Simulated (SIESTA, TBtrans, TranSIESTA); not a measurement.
# Transport through W chain with an S atom bridging one bond (relaxed at zero bias, lead layers held), part 2 of 6

Wanted: T(E) and the current-voltage curve of W chain with an S atom bridging one bond (relaxed at zero bias, lead layers held). The current runs along the third cell vector; the first and last atoms are layers of the leads.

SIESTA 5.4.2, TranSIESTA 5.4.2 and TBtrans 5.4.2; PBEsol, numerical atomic orbitals (DZP), PseudoDojo norm-conserving files converted to PSML; Green functions with half-infinite leads (the session's first sound run).

So far. Step 2 (Relaxing the channel): The path lists 17 of the run's 18 geometries; the energy of the last one is missing from the table. From the first geometry to the last the energy changes by -0.673 eV. Step 3 (Bulk run of the lead): SIESTA lists orbital radii in bohr. The longest on the lead's atoms, 6.66 bohr, is 3.52 Å, so two such orbitals overlap up to 7.04 Å; the nearest atoms of layers two apart are 11.25 Å apart.

## Step 4: Self-consistent junction, 0 V, case first run

This step: PBEsol, numerical atomic orbitals (DZP), PseudoDojo norm-conserving files converted to PSML; open system by non-equilibrium Green functions (TranSIESTA 5.4.2).

System of this step: W chain with an S atom bridging one bond as built, then relaxed. The cell holds 13 atoms: 12 W and 1 S. Cell: a = 9.000 Å, b = 9.000 Å, c = 27.200 Å, α = 90.0°, β = 90.0°, γ = 90.0°. Regions: left electrode layer, 4 atoms (4 W); scattering region, 5 atoms (4 W and 1 S); right electrode layer, 4 atoms (4 W). Vacuum lies along a and b. The structure's axis is c.

The scattering region is made self-consistent with the leads attached; the density comes from a contour in the complex plane, and the charge is free to flow in or out.

The input, DEV.fdf:

```
SystemLabel DEV
NumberOfAtoms 13
NumberOfSpecies 2
%block ChemicalSpeciesLabel
  1 74 W
  2 16 S
%endblock ChemicalSpeciesLabel
LatticeConstant 1.0 Ang
%block LatticeVectors
  9.000000 0.000000 0.000000
  0.000000 9.000000 0.000000
  0.000000 0.000000 27.200000
%endblock LatticeVectors
AtomicCoordinatesFormat Ang
%block AtomicCoordinatesAndAtomicSpecies
  4.500000 4.500000 1.125000 1
  4.500000 4.500000 3.375000 1
  4.500000 4.500000 5.625000 1
  4.500000 4.500000 7.875000 1
  4.422304 4.500000 10.138514 1
  4.454104 4.500000 12.398381 1
  6.400418 4.500000 13.600055 2
  4.454080 4.500000 14.800902 1
  4.422296 4.500000 17.061352 1
  4.500000 4.500000 19.325000 1
  4.500000 4.500000 21.575000 1
  4.500000 4.500000 23.825000 1
  4.500000 4.500000 26.075000 1
%endblock AtomicCoordinatesAndAtomicSpecies
XC.Functional GGA
XC.Authors PBEsol
PAO.BasisSize DZP
PAO.EnergyShift 0.01 Ry
PAO.SplitNorm 0.15
Mesh.Cutoff 300 Ry
ElectronicTemperature 300 K
Spin non-polarized
MaxSCFIterations 200
SCF.MustConverge true
SCF.DM.Tolerance 0.002
SCF.H.Tolerance 0.03 eV
TS.SCF.DM.Tolerance 0.0001
TS.SCF.H.Tolerance 2.205e-04 Ry
SCF.Mixer.Method Pulay
SCF.Mixer.Weight 0.1
SCF.Mixer.History 10
WriteMullikenPop 1
%block kgrid.MonkhorstPack
  1 0 0 0.0
  0 1 0 0.0
  0 0 6 0.0
%endblock kgrid.MonkhorstPack
%block TS.Elecs
  Left
  Right
%endblock TS.Elecs
%block TS.Elec.Left
  HS ELEC.TSHS
  DM-init bulk
  chemical-potential Left
  semi-inf-direction -A3
  electrode-position 1
  bulk true
  Eta 0.0001 eV
  Out-of-core true
  tbt.Out-of-core false
%endblock TS.Elec.Left
%block TS.Elec.Right
  HS ELEC.TSHS
  DM-init bulk
  chemical-potential Right
  semi-inf-direction +A3
  electrode-position end -1
  bulk true
  Eta 0.0001 eV
  Out-of-core true
  tbt.Out-of-core false
%endblock TS.Elec.Right
%block TS.ChemPots
  Left
  Right
%endblock TS.ChemPots
%block TS.ChemPot.Left
  mu V/2
  contour.eq
    begin
      C-Left
      T-Left
    end
%endblock TS.ChemPot.Left
%block TS.Contour.C-Left
  part circle
  from -100.0 eV + V/2 to -10 kT + V/2
  points 40
  method g-legendre
%endblock TS.Contour.C-Left
%block TS.Contour.T-Left
  part tail
  from prev to inf
  points 10
  method g-fermi
%endblock TS.Contour.T-Left
%block TS.ChemPot.Right
  mu -V/2
  contour.eq
    begin
      C-Right
      T-Right
    end
%endblock TS.ChemPot.Right
%block TS.Contour.C-Right
  part circle
  from -100.0 eV - V/2 to -10 kT - V/2
  points 40
  method g-legendre
%endblock TS.Contour.C-Right
%block TS.Contour.T-Right
  part tail
  from prev to inf
  points 10
  method g-fermi
%endblock TS.Contour.T-Right
TS.Elecs.Neglect.Principal true
TS.Contours.Eq.Pole 2.5 eV
%block TS.Contours.nEq
  neq
%endblock TS.Contours.nEq
%block TS.Contour.nEq.neq
  part line
  from -|V|/2 - 5 kT to |V|/2 + 5 kT
  delta 0.02 eV
  method mid-rule
%endblock TS.Contour.nEq.neq
SaveElectrostaticPotential true
DM.UseSaveDM true
SolutionMethod transiesta
TS.Voltage 0 eV
TS.SCF.dQ.Converge false
TS.Contours.nEq.Eta 0.005 eV
```

The run is started by

```
$ OMP_NUM_THREADS=1 mpirun -n 4 siesta DEV.fdf > main.scf0.out
```

What it wrote:

```text
[set-up: chosen lines alone; mixer, timer, moment and ruler lines and repeats of a warning are left out throughout]
                           *  WELCOME TO SIESTA  *
reinit: Reading from file DEV.fdf
reinit: System Label: DEV
Semicore shell(s) with  8 electrons included in the valence for W
# WARNING: This information might be incomplete!
siesta: System type = chain
initatomlists: Number of atoms, orbitals, and projectors:     13   241   402
redata: Spin configuration                          = none
redata: Mesh Cutoff                                 =   300.0000 Ry
redata: Max. number of SCF Iter                     =      200
Total number of electrons:   174.000000
siesta: k-grid: Number of k-points = 4
ts: Voltage                                         =    0.0000 Volts
ts: Electronic temperature                          =  300.000000 K
ts: Solution method                                 =    BTD
ts:           >> Electrodes <<
ts: >> Left
ts:   Semi-infinite direction for electrode         = negative wrt. E3
ts:   Chemical shift                                =    0.000000 eV
ts:   Electronic temperature                        =  300.000000 K
ts:   Bulk H, S in electrode region                 =    T
ts: >> Right
ts:   Semi-infinite direction for electrode         = positive wrt. E3
ts:   Chemical shift                                =    0.000000 eV
ts:   Electronic temperature                        =  300.000000 K
ts:   Bulk H, S in electrode region                 =    T
ts:            >> Residual contour <<
ts:    Number of poles                              =   16
ts:          >> Equilibrium contour <<
 Left principal cell is perfect!
 Right principal cell is perfect!
Attempting to read DM, EDM from TSDE file... Failed...
Attempting to read DM from file... Failed...
transiesta: Initialization run using siesta
InitMesh: MESH = 96 x 96 x 288 = 2654208
InitMesh: Mesh cutoff (required, used) =   300.000   309.848 Ry
[...]
iscf     Eharris(eV)        E_KS(eV)     FreeEng(eV)     dDmax    Ef(eV) dHmax(eV)
   scf:    1   -24912.536450   -24961.934566   -24961.973266  0.959710 -2.303033 10.063434
   scf:    2   -24962.142537   -24963.935269   -24963.971394  0.158975 -2.652756  8.911695
   scf:    3   -24930.019707   -24957.175369   -24957.217906  0.293025 -2.644555 21.638965
   scf:    4   -24969.627339   -24965.636245   -24965.678497  0.156994 -3.168322 13.249178
   scf:    5   -24970.512071   -24969.426112   -24969.472146  0.161295 -3.436085  6.565144
   scf:    6   -24969.531054   -24969.505093   -24969.552034  0.019133 -3.481625  6.233023
   scf:    7   -24970.532921   -24970.470700   -24970.524994  0.089352 -3.712211  1.137519
   scf:    8   -24970.394834   -24970.504563   -24970.559009  0.031098 -3.745775  0.850227
   scf:    9   -24970.557729   -24970.558427   -24970.612772  0.017614 -3.761132  0.596773
   scf:   10   -24970.578029   -24970.571435   -24970.626699  0.009843 -3.763132  0.351658
   scf:   11   -24970.563898   -24970.577977   -24970.639077  0.019745 -3.751271  0.504222
   scf:   12   -24970.588014   -24970.586504   -24970.647821  0.010268 -3.755733  0.129527
   scf:   13   -24970.587907   -24970.587499   -24970.648943  0.002756 -3.755151  0.062999
   scf:   14   -24970.588392   -24970.588027   -24970.649458  0.001361 -3.754792  0.024958
SCF Convergence by DM+H criterion
max |DM_out - DM_in|         :     0.0013614704
max |H_out - H_in|      (eV) :     0.0249584266
SCF cycle converged after 14 iterations
[...]
*  WELCOME TO TRANSIESTA  *
[...]
transiesta: Initializing bulk DM in electrodes.
[...]
transiesta: Charge distribution, target =    174.00000
Total charge                  [Q]  :    173.98858
Device                        [D]  :     60.58584
Left                          [E1] :    54.55417
Left                 / device [C1] :     1.42421
Right                         [E2] :    54.55417
Right                / device [C2] :     1.42436
Other                         [O]  :      1.44583
Excess charge                [dQ]  : -1.14198E-02
ts-q:         D        E1        C1        E2        C2         dQ
ts-q:    61.484    54.554    -0.467    54.554    -0.592 -0.302E+01
[...]
iscf     Eharris(eV)        E_KS(eV)     FreeEng(eV)     dDmax    Ef(eV) dHmax(eV)
ts-scf:    1   -31980.892110   -32101.965120   -32101.965120  0.829130 -3.754792 18.419451
ts-q:    72.622    54.554     1.544    54.554     1.540  0.123E+02
ts-scf:    2   -31100.958050   -31995.408075   -31995.408075  1.171223 -3.754792 85.751925
ts-q:    62.054    54.554     1.573    54.554     1.575  0.176E+01
ts-scf:    3   -32218.350128   -32209.524473   -32209.524473  1.307381 -3.754792 16.779928
ts-q:    61.484    54.554     1.522    54.554     1.527  0.109E+01
ts-scf:    4   -32206.302968   -32210.907679   -32210.907679  0.333897 -3.754792  7.299300
ts-q:    61.257    54.554     1.441    54.554     1.476  0.728E+00
ts-scf:    5   -32194.177334   -32202.593764   -32202.593764  0.080170 -3.754792  5.904960
ts-q:    61.188    54.554     1.436    54.554     1.441  0.619E+00
ts-scf:    6   -32197.788238   -32200.196864   -32200.196864  0.037167 -3.754792  3.997356
ts-q:    60.693    54.554     1.234    54.554     1.225 -0.294E+00
ts-scf:    7   -32156.222451   -32179.279292   -32179.279292  0.111721 -3.754792  1.741073
ts-q:    60.760    54.554     1.315    54.554     1.313 -0.589E-01
ts-scf:    8   -32191.156306   -32185.251321   -32185.251321  0.034725 -3.754792  0.313405
ts-q:    60.832    54.554     1.387    54.554     1.391  0.165E+00
ts-scf:    9   -32194.855230   -32190.128382   -32190.128382  0.037783 -3.754792  1.173584
ts-q:    60.744    54.554     1.347    54.554     1.345 -0.963E-02
ts-scf:   10   -32181.800554   -32186.007083   -32186.007083  0.026347 -3.754792  0.050632
ts-q:    60.753    54.554     1.366    54.554     1.369  0.426E-01
ts-scf:   11   -32190.173345   -32188.092367   -32188.092367  0.009466 -3.754792  0.385149
ts-q:    60.723    54.554     1.347    54.554     1.347 -0.288E-01
ts-scf:   12   -32183.688787   -32185.901074   -32185.901074  0.010490 -3.754792  0.097193
ts-q:    60.733    54.554     1.355    54.554     1.355 -0.331E-02
ts-scf:   13   -32187.328172   -32186.613747   -32186.613747  0.002856 -3.754792  0.055610
ts-q:    60.729    54.554     1.354    54.554     1.354 -0.784E-02
ts-scf:   14   -32186.395884   -32186.505101   -32186.505101  0.000712 -3.754792  0.032073
ts-q:    60.728    54.554     1.354    54.554     1.354 -0.108E-01
ts-scf:   15   -32186.331329   -32186.418407   -32186.418407  0.000792 -3.754792  0.014439
ts-q:    60.727    54.554     1.353    54.554     1.353 -0.119E-01
ts-scf:   16   -32186.359595   -32186.389073   -32186.389073  0.000243 -3.754792  0.006079
ts-q:    60.727    54.554     1.353    54.554     1.353 -0.129E-01
ts-scf:   17   -32186.328351   -32186.358777   -32186.358777  0.000177 -3.754792  0.000870
ts-q:    60.727    54.554     1.353    54.554     1.353 -0.127E-01
ts-scf:   18   -32186.359179   -32186.358966   -32186.358966  0.000091 -3.754792  0.000861
SCF Convergence by DM+H criterion
max |DM_out - DM_in|         :     0.0000908820
max |H_out - H_in|      (eV) :     0.0008609020
     Q(TS) - Q(dev)          :    -0.0127300471
SCF cycle converged after 18 iterations
[...]
siesta: E_KS(eV) =           -24968.3924
[...]
Max    4.673400    constrained
[...]
Max    4.673400    constrained
[...]
transiesta: Charge distribution, target =    174.00000
Total charge                  [Q]  :    173.98727
Device                        [D]  :     60.72681
Left                          [E1] :    54.55417
Left                 / device [C1] :     1.35323
Right                         [E2] :    54.55417
Right                / device [C2] :     1.35306
Other                         [O]  :      1.44583
Excess charge                [dQ]  : -1.27300E-02
[...]
siesta: Final energy (eV):
siesta:  Band Struct. =   -5340.774529
siesta:       Kinetic =    6847.124304
siesta:       Hartree =   17903.478257
siesta:         Edftu =       0.000000
siesta:       Eso     =       0.000000
siesta:    Ext. field =       0.000000
siesta:         Exch. =   -5049.794552
siesta:         Corr. =    -383.605454
siesta:     Bulk bias =       0.000000
siesta:   Exch.-corr. =   -5433.400006
siesta:  Ion-electron =  -44228.697274
siesta:       Ion-ion =     -56.897688
siesta:       Ekinion =       0.000000
siesta: D3 dispersion =       0.000000
siesta:         Total =  -24968.392407
ts:         E-dN  =       0.000000
ts:     Band Stru =   -1847.742427
ts:       Kinetic =    2369.119590
ts:      Ion-elec =  -46968.659119
ts:         Total =  -32186.358966
siesta:         Fermi =      -3.754792
siesta: Atomic forces (eV/Ang):
siesta:      1    0.000109    0.000000   -0.002129
siesta:      2    0.000343   -0.000000   -0.000010
siesta:      3   -0.293709   -0.000000   -0.555645
siesta:      4    3.256580   -0.000000   -4.018264
siesta:      5   -2.998507   -0.000000    4.631036
siesta:      6    0.062508    0.000000    0.012545
siesta:      7   -0.058638   -0.000000   -0.000700
siesta:      8    0.060826   -0.000000   -0.000948
siesta:      9   -3.004043   -0.000000   -4.673400
siesta:     10    3.261808    0.000000    4.048018
siesta:     11   -0.293091   -0.000000    0.558656
siesta:     12    0.000344   -0.000000   -0.000096
siesta:     13    0.000109   -0.000000    0.002023
siesta: ----------------------------------------
siesta:    Tot   -0.005362   -0.000000    0.001084
[...]
WARNING: BASIS_ENTHALPY and BASIS_HARRIS_ENTHALPY files are deprecated. They will be removed in future releases.
[...]
Mulliken Atomic Populations:
Atom #   charge [q] valence [e]  Species
     1    -0.000000   14.000000  W
     2    -0.000000   14.000000  W
     3     0.005422   13.994578  W
     4     0.040876   13.959124  W
     5    -0.062976   14.062976  W
     6     0.102992   13.897008  W
     7    -0.160112    6.160112  S
     8     0.103341   13.896659  W
     9    -0.063199   14.063199  W
    10     0.040934   13.959066  W
    11     0.005453   13.994547  W
    12     0.000000   14.000000  W
    13     0.000000   14.000000  W
--------------------
 Total     0.012730
[...]
dhscf: Vacuum level (max, mean) =    0.218572   -0.021092 eV
[...]
Job completed
Job completed
```

It took 24 s on 4 MPI ranks of Arm Neoverse V2, shared host; peak memory 1 GiB.

Numbers from this step:

| Quantity | Value |
| --- | --- |
| orbitals | 241 |
| excess charge of the open region | -0.0127 e |

The open region is not held to a fixed charge; it ends 0.013 electron under neutrality, which is small.

## Step 5: T(E) at 0 V, case first run

This step: PBEsol, numerical atomic orbitals (DZP), PseudoDojo norm-conserving files converted to PSML; open system by non-equilibrium Green functions (TBtrans 5.4.2).

T(E) comes from the Green function of the saved Hamiltonian with both leads attached, energy by energy.

The input, TBT.fdf:

```
TS.Voltage 0 eV
%block TBT.k
  1 0 0 0.0
  0 1 0 0.0
  0 0 1 0.0
%endblock TBT.k
%block TBT.Contour.line
  from -2.0125 eV to 2.0125 eV
  delta 0.025 eV
  method mid-rule
%endblock TBT.Contour.line
TBT.T.Bulk true
TBT.DOS.Gf true
TBT.T.Eig 3
TBT.Elecs.Eta 0.0001 eV
TBT.DOS.A true
TBT.Current.Orb true
%include DEV.fdf
```

The run is started by

```
$ OMP_NUM_THREADS=1 mpirun -n 4 tbtrans TBT.fdf > main.tbt0.out
```

What it wrote:

```text
[set-up: chosen lines alone; mixer, timer, moment and ruler lines and repeats of a warning are left out throughout]
                           *  WELCOME TO TBtrans  *
reinit: Reading from file TBT.fdf
reinit: System Label: DEV
tbt: Number of transport k-points = 1
tbt: Electronic temperature (reference)             =  300.0000 K
tbt: No applied bias
tbt:           >> Electrodes <<
tbt: >> Left
tbt:   Chemical shift                               =    0.000000 eV
tbt:   Electronic temperature                       =  300.000000 K
tbt:   Electrode self-energy imaginary Eta          =  0.1000E-03 eV
tbt: >> Right
tbt:   Chemical shift                               =    0.000000 eV
tbt:   Electronic temperature                       =  300.000000 K
tbt:   Electrode self-energy imaginary Eta          =  0.1000E-03 eV
ts:              >> TBtrans contour <<
 Left principal cell is perfect!
 Right principal cell is perfect!
Region (5): [A]-device
  [ 5 -- 9 ]
  [ 1 -- 4 ]
  [ 5 -- 8 ]
  [ 10 -- 13 ]
  [ 6 -- 9 ]
Region (2): [TRI] device region
tbt: [memory] sum of electrode and sparse: 1.255 MB
tbt: Estimated file size of DEV.TBT.nc: 4.680 MB
[...]
Currents (ensure entire Fermi function window):
Left -> Right, V [V] / I [A]:  0.00000     V /  0.00000     A
Left -> Right, V [V] / P [W]:  0.00000     V /  0.00000     W
```

Run time: 2.7 s. Hardware: 4 MPI ranks; peak memory 0.17 GiB.

This step gave:

| Item | Value |
| --- | --- |
| transmission at the Fermi level | 4.171 |
| open channels of the lead | 5.998 |
| conductance | 4.169 G₀ |
| thermopower | 0.1971 μV/K |

One spin. Table of transmission by energy, zero at the Fermi level:

```csv
energy (eV),transmission
-2.000,2.66
-1.800,2.76
-1.600,2.83
-1.400,2.87
-1.200,2.90
-1.000,2.97
-0.800,3.78
-0.600,3.98
-0.400,4.11
-0.200,4.17
-0.100,4.18
0.000,4.17
0.200,4.13
0.400,4.04
0.600,3.94
0.800,3.81
1.000,3.66
1.200,3.47
1.400,3.17
1.600,2.73
1.800,1.96
2.000,1.35
```

Mulliken DOS an atom, one spin over height of the atomic layer and energy from the Fermi level.

Ten even steps from '_' (0.06 states/eV) to '@' (1.45 states/eV), each cell a mean:
```
--::__::--
%%==__==%%
@@++__++@@
@@**__**@@
%%**__**@@
####..####
**##..##**
++##..##++
++##..##++
++**__**++
****__****
%%**__**%%
@@**__**@@
@@++__++@@
%%++__++%%
==##__##==
--++__++--
::--__--::
::--__--::
::--__--::
----__----
----__----
```
Columns: height of the atomic layer (Å) from 10.1 to 17.1 (not evenly spaced); rows upwards: energy from the Fermi level (eV) from -2 to 2.

One spin. The open channels of the lead by energy, zero at the Fermi level:

```csv
energy (eV),open channels of the lead
-2.000,4.00
-1.900,4.00
-1.800,4.00
-1.700,4.00
-1.600,4.00
-1.500,4.00
-1.400,4.00
-1.300,4.00
-1.200,4.00
-1.100,4.00
-1.000,4.00
-0.900,4.00
-0.800,4.00
-0.700,5.99
-0.600,6.00
-0.500,6.00
-0.400,6.00
-0.300,6.00
-0.200,6.00
-0.100,6.00
0.000,6.00
0.100,6.00
0.200,6.00
0.300,6.00
0.400,6.00
0.500,6.00
0.600,6.00
0.700,6.00
0.800,6.00
0.900,6.00
1.000,6.00
1.100,6.00
1.200,6.00
1.300,6.00
1.400,6.00
1.500,6.00
1.600,6.00
1.700,6.00
1.800,5.99
1.900,4.00
2.000,4.00
```

The density of states, device has structure finer than the step of the table below, so its rows give means over 0.2 eV, whole bins alone (the curve runs from -2 to 2 eV). Peaks (eV: height): -0.82: 4.10, -0.42: 4.67, 1.35: 4.92.

One spin; device region. Table of density of states, device by energy, zero at the Fermi level; means over each step:

```csv
energy (eV),"density of states, device (states/eV)"
-1.8,2.16
-1.6,2.05
-1.4,2.03
-1.2,2.14
-1.0,2.76
-0.8,3.71
-0.6,4.35
-0.4,4.65
-0.2,4.52
0.0,4.28
0.2,4.07
0.4,3.96
0.6,4.01
0.8,4.23
1.0,4.55
1.2,4.82
1.4,4.89
1.6,4.60
1.8,3.30
```

Table of eigenchannel transmission by energy, zero at the Fermi level:

```csv
energy (eV),channel 1,channel 2,channel 3
-2.000,1.000,0.992,0.619
-1.900,1.000,0.995,0.674
-1.800,1.000,0.996,0.722
-1.700,1.000,0.997,0.763
-1.600,1.000,0.997,0.799
-1.500,1.000,0.998,0.829
-1.400,0.999,0.998,0.856
-1.300,0.999,0.998,0.880
-1.200,0.999,0.998,0.900
-1.100,0.999,0.998,0.919
-1.000,1.000,0.997,0.936
-0.900,1.000,0.995,0.952
-0.800,0.999,0.968,0.963
-0.700,0.999,0.983,0.979
-0.600,0.998,0.975,0.969
-0.500,0.999,0.971,0.965
-0.400,0.999,0.969,0.964
-0.300,0.999,0.967,0.966
-0.200,0.999,0.967,0.966
-0.100,0.999,0.967,0.964
0.000,0.999,0.965,0.962
0.100,0.999,0.962,0.960
0.200,0.999,0.958,0.957
0.300,0.998,0.954,0.953
0.400,0.998,0.949,0.946
0.500,0.998,0.944,0.939
0.600,0.998,0.937,0.935
0.700,0.997,0.932,0.929
0.800,0.997,0.926,0.918
0.900,0.997,0.920,0.905
1.000,0.997,0.910,0.890
1.100,0.996,0.897,0.870
1.200,0.996,0.878,0.847
1.300,0.996,0.852,0.819
1.400,0.996,0.814,0.784
1.500,0.996,0.759,0.743
1.600,0.996,0.690,0.679
1.700,0.996,0.622,0.558
1.800,0.996,0.517,0.330
1.900,0.996,0.393,0.0313
2.000,0.996,0.312,0.0292
```

The conductance is 4.17 G0. The largest eigenchannels at the Fermi level pass 1.00, 0.96 and 0.96; of T(E_F) = 4.17, 1.2 runs in channels that were not listed. By hand: With G0 = 2e²/h = 77.48 µS, G = 4.17 × 77.48 µS = 323 µS, a resistance of 3.10 kΩ.

[end of part 2 of 6]

[Logs are printed without paths, hosts, clocks, repeated set-up lines and the standing remarks that a program may print on its own settings, such as how far it seeks lower states.]

[Hosts, paths, dates, database ids (printed as entryN), source tags and the programs' standing remarks are cut or masked in the printed files.]

[The hand estimate by Mott's formula is printed only where it lies within 25 % of the full integral.]
